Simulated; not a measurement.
**AlSiPb (built on the sites of a database entry of SrAlSi): phonon inputs changed**

Wanted: the effect of changed and faulty phonon settings on AlSiPb (built on the sites of a database entry of SrAlSi).

Program: an electronic-structure code. Level of theory: DFT PBEsol, scalar-relativistic, plane waves, PAW. Results are calculated unless marked as measured.

This is a report of a sequence of runs, with most program output left out.

The structure was built from a prototype and need not be the compound's stable phase.

## Step 1: Set-up

The structure is hexagonal, space group P-6m2 (No. 187). Conventional cell: a = 4.250 Å, b = 4.250 Å, c = 4.337 Å, α = 90.00°, β = 90.00°, γ = 120.00°. Nearest to Pb lie 6 Al at 3.27 Å and 6 Si at 3.27 Å. Al has 3 Si at 2.45 Å and 6 Pb at 3.27 Å nearest. Nearest to Si lie 3 Al at 2.45 Å and 6 Pb at 3.27 Å. Farther neighbours are not listed.

Structure file:

```cif
data_structure
_symmetry_space_group_name_H-M 'P-6m2'
_symmetry_Int_Tables_number 187
_cell_length_a 4.2501
_cell_length_b 4.2501
_cell_length_c 4.3372
_cell_angle_alpha 90.000
_cell_angle_beta 90.000
_cell_angle_gamma 120.000
_cell_volume 67.85
loop_
_atom_site_label
_atom_site_type_symbol
_atom_site_symmetry_multiplicity
_atom_site_Wyckoff_symbol
_atom_site_fract_x
_atom_site_fract_y
_atom_site_fract_z
_atom_site_occupancy
Pb1 Pb 1 a 0.00000 0.00000 0.00000 1
Al1 Al 1 f 0.66667 0.33333 0.50000 1
Si1 Si 1 d 0.33333 0.66667 0.50000 1
```

## Step 2: Modes at Γ

The cell comes from relaxations at this level that are not shown. The zone centre comes first: it holds the modes that light can see, as far as symmetry allows. No field response is asked, since the mesh shows no gap.

input.yaml

```yaml
crystal:
  lattice:
    - [4.2500517568, -3.3196e-06, 0.0]
    - [-2.1250230036, 3.6806544486, 0.0]
    - [0.0, 0.0, 4.3372265115]
  atoms:
    - { symbol: Pb, position: [0.0, 0.0, 0.0] }
    - { symbol: Al, position: [0.6666666667, 0.3333333333, 0.5] }
    - { symbol: Si, position: [0.3333333333, 0.6666666667, 0.5] }
kpoints:
  mp_grid: { grid: [10, 10, 8] }
hamiltonian:
  xc: pbesol
scf:
  occupations: { method: methfessel_paxton, width: 0.15 }
output:
  eigenvalues: true
phonons:
  method: dfpt
```

The run is started by

```
$ dft run input.yaml --threads 8 --pin off --max-ram 14336MiB --backend cpu --events-out ev --progress --plain --runs-dir out
```

Elapsed: 19 s, on 8 threads of Arm Neoverse V2, shared host; peak memory 1 GiB.

This step gave:

```yaml
volume_per_atom: 22.62 Å³
gap_on_the_k_mesh: 0 eV
sum_rule_residual_before_enforcement: 3.79e-5 eV/Å²
point_group: -6m2
highest_optical_mode_at_the_zone_centre_no_lo_to_term: 409.9 cm⁻¹
lowest_optical_zone_centre_mode: -27.58 cm⁻¹
```

Patterns of degenerate modes are one choice out of their space. The modes at Γ (shares of kinetic energy by element, %) (negative means imaginary):

```
mode  frequency (cm⁻¹)  symmetry  Pb %  Al %  Si %
   1             -27.6      A2''     1    36    63
   2              -9.5        E'    21    36    43
   3              -9.5        E'    21    36    43
   4               0.0  acoustic    79    10    11
   5               0.0  acoustic    79    10    11
   6               0.0  acoustic    79    10    11
   7             144.8      A2''    20    53    26
   8             409.9        E'     0    54    46
   9             409.9        E'     0    54    46
```

Displacements in mode 1 (-27.6 cm⁻¹), the largest set to 1:
```
Pb1  0.00  0.00 -0.03
Al2  0.00  0.00 -0.77
Si3  0.00  0.00  1.00
```

Displacements in mode 7 (144.8 cm⁻¹), the largest set to 1:
```
Pb1  0.00  0.00 -0.22
Al2  0.00  0.00  1.00
Si3  0.00  0.00  0.69
```

Before it was imposed, the acoustic sum rule was missed by 3.8e-5 eV/Å². Small misses are needed for a sound result but don't prove that mesh and cutoff are converged. The lowest optical mode is imaginary, 27.6i cm⁻¹, so the energy falls along it.

## Step 3: Phonons on a q mesh

Stability and thermal properties need the whole zone. Linear response on a 2×2×2 q mesh gives force constants as far as a supercell of that size would.

Edit input.yaml of step 2 so:

```diff
@@ -19 +19,9 @@
   method: dfpt
+  qmesh: [2, 2, 2]
+  temperatures: { t_max: 1000, t_step: 50 }
+  qpath:
+    path:
+      - [[0.0, 0.0, 0.0], [0.5, 0.0, 0.0], [0.33333333, 0.33333333, 0.0], [0.0, 0.0, 0.0], [0.0, 0.0, 0.5], [0.5, 0.0, 0.5], [0.33333333, 0.33333333, 0.5], [0.0, 0.0, 0.5]]
+      - [[0.5, 0.0, 0.5], [0.5, 0.0, 0.0]]
+      - [[0.33333333, 0.33333333, 0.5], [0.33333333, 0.33333333, 0.0]]
+    npoints: 10
```

It took 64 s on 8 threads; peak memory 0.98 GiB.

Numbers from this step:

- sum-rule residual before enforcement: 4.01e-5 eV/Å²
- lowest frequency on the path: -87.45 cm⁻¹
- highest frequency on the path or at a solved wavevector: 415 cm⁻¹
- lowest mode on the q mesh (acoustic modes at Γ apart): -87.45 cm⁻¹

Frequencies (cm⁻¹) solved at each irreducible wavevector; negative means imaginary. Frequencies by wavevector, by row:

```
q in reciprocal lattice units  star  mode 1  mode 2  mode 3  mode 4  mode 5  mode 6  mode 7  mode 8  mode 9
                        0 0 0     1   -27.6    -9.5    -9.5       0       0       0   144.8   409.9   409.9
                     0 0 -0.5     1   -87.5    31.2    31.2    68.7    95.9    95.9   147.7   409.5   409.5
                     0 -0.5 0     3    28.9      41    51.6    93.3    95.2   115.7   263.3   356.4   403.3
                  0 -0.5 -0.5     3     -33    20.4    60.2    63.2    84.6   115.6   260.7   338.8   411.7
```

Symmetry leaves 4 wavevectors to solve. The lowest mode among them, the acoustic zeros apart, lies at q = (0, 0, -0.5) and is imaginary, 87.5i cm⁻¹, so the energy falls along it.

## Step 4: Test: a typed displacement of 0.3 Å

The change under test: a typed displacement of 0.3 Å. A short step drowns in force noise and a long one picks up anharmonic terms. Against the base run the input also has finite displacements, to which this key belongs, in place of linear response, in the unit cell and a cap on SCF iterations.

input.yaml, the sections that differ from step 3:

```yaml
scf:
  occupations: { method: methfessel_paxton, width: 0.15 }
  max_iter: 90
phonons:
  method: fd
  supercell: [1, 1, 1]
  amplitude: 0.3
# crystal, kpoints, hamiltonian, output: as in step 3
```

Run time: 27 s. Hardware: 8 threads; peak memory 0.68 GiB; 3.4 min of CPU time.

Numbers from this step:

```yaml
sum_rule_residual_before_enforcement: 3.86e-4 eV/Å²
highest_optical_mode_at_the_zone_centre_no_lo_to_term: 410.0 cm⁻¹
lowest_optical_zone_centre_mode: -27.37 cm⁻¹
```

Patterns of degenerate modes are one choice out of their space. The modes at Γ (shares of kinetic energy by element, %) (negative means imaginary):

```
mode  frequency (cm⁻¹)  symmetry  Pb %  Al %  Si %
   1             -27.4      A2''     1    36    63
   2              -9.2        E'    21    36    43
   3              -9.2        E'    21    36    43
   4               0.0  acoustic    79    10    11
   5               0.0  acoustic    79    10    11
   6               0.0  acoustic    79    10    11
   7             144.8      A2''    20    53    26
   8             410.0        E'     0    54    46
   9             410.0        E'     0    54    46
```

With finite displacements and a typed displacement of 0.3 Å in place of linear response, the modes at Γ move by up to 0.3 cm⁻¹. The program judged the typed step too long and went on with 0.01875 Å, as its log says.

## Step 5: Test: first element's mass doubled

The change under test: first element's mass doubled. Force constants stay, and frequencies scale with the masses.

input.yaml, the sections that differ from step 4:

```yaml
scf:
  occupations: { method: methfessel_paxton, width: 0.15 }
phonons:
  method: dfpt
  qmesh: [2, 2, 2]
  temperatures: { t_max: 1000, t_step: 50 }
  qpath:
    path:
      - [[0.0, 0.0, 0.0], [0.5, 0.0, 0.0], [0.33333333, 0.33333333, 0.0], [0.0, 0.0, 0.0], [0.0, 0.0, 0.5], [0.5, 0.0, 0.5], [0.33333333, 0.33333333, 0.5], [0.0, 0.0, 0.5]]
      - [[0.5, 0.0, 0.5], [0.5, 0.0, 0.0]]
      - [[0.33333333, 0.33333333, 0.5], [0.33333333, 0.33333333, 0.0]]
    npoints: 10
  masses: [{ species: Pb, mass: 414.4 }]
# crystal, kpoints, hamiltonian, output: as in step 4
```

Elapsed: 63 s, on 8 threads; peak memory 0.98 GiB.

This step gave:

```yaml
sum_rule_residual_before_enforcement: 4.01e-5 eV/Å²
highest_optical_mode_at_the_zone_centre_no_lo_to_term: 409.9 cm⁻¹
lowest_optical_zone_centre_mode: -27.54 cm⁻¹
```

Frequencies (cm⁻¹) solved at each irreducible wavevector; negative means imaginary. Frequencies by wavevector, by row:

```
q in reciprocal lattice units  star  mode 1  mode 2  mode 3  mode 4  mode 5  mode 6  mode 7  mode 8  mode 9
                        0 0 0     1   -27.5      -9      -9       0       0       0   137.2   409.9   409.9
                     0 0 -0.5     1   -87.5    22.1    22.1    48.6    95.9    95.9   147.7   409.5   409.5
                     0 -0.5 0     3    20.6      31    36.5    89.8    92.4   114.7   263.1   356.3   403.3
                  0 -0.5 -0.5     3   -25.2    14.4    42.6    60.4    84.6     112   260.6   338.7   411.7
```

With first element's mass doubled the modes on the same q mesh, paired by rank, move by up to 20.1 cm⁻¹.

## Step 6: What came out

```
highest optical mode at the zone centre (no LO-TO term), base                          : 410 cm⁻¹
lowest optical zone-centre mode, base                                                  : -27.6 cm⁻¹
highest optical mode at the zone centre (no LO-TO term), a typed displacement of 0.3 Å : 410 cm⁻¹
lowest optical zone-centre mode, a typed displacement of 0.3 Å                         : -27.4 cm⁻¹
highest optical mode at the zone centre (no LO-TO term), first element's mass doubled  : 410 cm⁻¹
lowest optical zone-centre mode, first element's mass doubled                          : -27.5 cm⁻¹
```

**Reading.** Of the tests that ran, the largest move (20.1 cm⁻¹) comes with first element's mass doubled. With finite displacements and a typed displacement of 0.3 Å in place of linear response, the modes at Γ move by up to 0.3 cm⁻¹. The program judged the typed step too long and went on with 0.01875 Å, as its log says. With first element's mass doubled the modes on the same q mesh, paired by rank, move by up to 20.1 cm⁻¹. The base run itself has imaginary modes: it ran to its end, but the structure is not a minimum. The q mesh stands for a supercell only 8.5 Å across, so branches between the solved wavevectors are rough. With no gap, or one that is small against the smearing, the frequencies hang on the k mesh and the smearing, most of all near Kohn anomalies. The phonon runs are without spin polarisation, although the cell has an odd electron count. Spin-orbit coupling is left out, which can matter for the heavy elements here. A phonon run warned that its eigensolver left some bands unconverged in a pass. The starting cell was built on a prototype and not taken from a measurement, so the phase need not exist. These are harmonic frequencies at zero temperature: anharmonic shifts, linewidths and thermal expansion are left out.

[Logs are printed without paths, hosts, clocks, repeated set-up lines and the standing remarks that a program may print on its own settings, such as how far it seeks lower states.]

[Hosts, paths, dates, database ids (printed as entryN), source tags and the programs' standing remarks are cut or masked in the printed files.]
